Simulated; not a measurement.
Records of electronic-structure calculations.

```cif
data_pd
_symmetry_space_group_name_H-M 'P 1'
_symmetry_Int_Tables_number 1
_cell_length_a 7.5000
_cell_length_b 7.5000
_cell_length_c 2.3625
_cell_angle_alpha 90.000
_cell_angle_beta 90.000
_cell_angle_gamma 90.000
_cell_volume 132.89
loop_
_atom_site_label
_atom_site_type_symbol
_atom_site_fract_x
_atom_site_fract_y
_atom_site_fract_z
_atom_site_occupancy
Pd1 Pd 0.50000 0.50000 0.00000 1
_calc_subject 'linear Pd chain under tension and compression'
_calc_method 'DFT PBEsol, plane waves, PAW; relaxation of a chain's period (and 1 further level or step)'
_calc_program 'unnamed code'
_calc_settings_of_one_run 'cutoff 420 eV, 1×1×31 k-mesh, Fermi-Dirac occupations, smearing width 0.05 eV, collinear spin, starting moments 0.6 μB'
_calc_cost '11 runs, 2.3 min in all on 4 threads of Arm Neoverse V2, shared host (the runs of this entry)'
_calc_notes 'Values taken over the cell’s volume include its vacuum. The program’s warnings: seeded moment not kept. No search over magnetic orders was made; another may lie lower. For the perfect chain only parallel moments were started; its antiparallel and spiral orders were not tested. The lead’s cell of one atom keeps the chain straight and evenly spaced; a zigzag or dimerised form may lie lower.'
_calc_relaxed_cell_length '2.362 Å'
_calc_conductance_at_period_x_0p88 '4.00 G₀'
_calc_conductance_at_period_x_1p0 '4.00 G₀'
_calc_conductance_at_period_x_1p13 '2.50 G₀'
_calc_conductance_at_period_x_1p3 '1.75 G₀'
_calc_absolute_moment_at_period_x_0p88 '0 μB'
_calc_absolute_moment_at_period_x_1p0 '0 μB'
_calc_absolute_moment_at_period_x_1p3 '0.699 μB'
```

```cif
data_w
_symmetry_space_group_name_H-M 'P 1'
_symmetry_Int_Tables_number 1
_cell_length_a 9.0000
_cell_length_b 7.5000
_cell_length_c 3.8732
_cell_angle_alpha 90.000
_cell_angle_beta 90.000
_cell_angle_gamma 90.000
_cell_volume 261.44
loop_
_atom_site_label
_atom_site_type_symbol
_atom_site_fract_x
_atom_site_fract_y
_atom_site_fract_z
_atom_site_occupancy
W1 W 0.42020 0.50000 0.00000 1
W2 W 0.57980 0.50000 0.50000 1
_calc_subject 'Stretching the W chain started as a zigzag'
_calc_method 'DFT PBE, plane waves, PAW; relaxation at a fixed period (and 3 further levels or steps)'
_calc_program 'unnamed code'
_calc_settings_of_one_run 'stretch 1.3, cutoff 420 eV, 1×1×21 k-mesh, Fermi-Dirac occupations, smearing width 0.05 eV, collinear spin, starting moments 2 2 μB'
_calc_cost '20 runs, 15 min in all on 4 threads of Arm Neoverse V2, shared host (the runs of this entry)'
_calc_notes 'In doubt: warnings of the run leave room for a lower electronic state (in some of the runs), so energies may not be the lowest and differences between runs may mislead. Values taken over the cell’s volume include its vacuum. The program’s warnings: seeded moment not kept. Spin-orbit coupling is left out. Spin-orbit coupling is left out, which matters for the bands of heavy atoms. No search over magnetic orders was made; another may lie lower.'
_calc_relaxed_cell_length '2.979 Å'
_calc_conductance_at_period_x_0p88 '5.86 G₀'
_calc_conductance_at_period_x_1p0 '3.91 G₀'
_calc_conductance_at_period_x_1p13 '0.381 G₀'
_calc_conductance_at_period_x_1p3 '8.7e-6 G₀'
_calc_absolute_moment_at_period_x_0p88 '0.612 μB'
_calc_absolute_moment_at_period_x_1p0 '0 μB'
_calc_absolute_moment_at_period_x_1p3 '0 μB'
```

[Logs are printed without paths, hosts, clocks, repeated set-up lines and the standing remarks that a program may print on its own settings, such as how far it seeks lower states.]

[Hosts, paths, dates, database ids (printed as entryN), source tags and the programs' standing remarks are cut or masked in the printed files.]
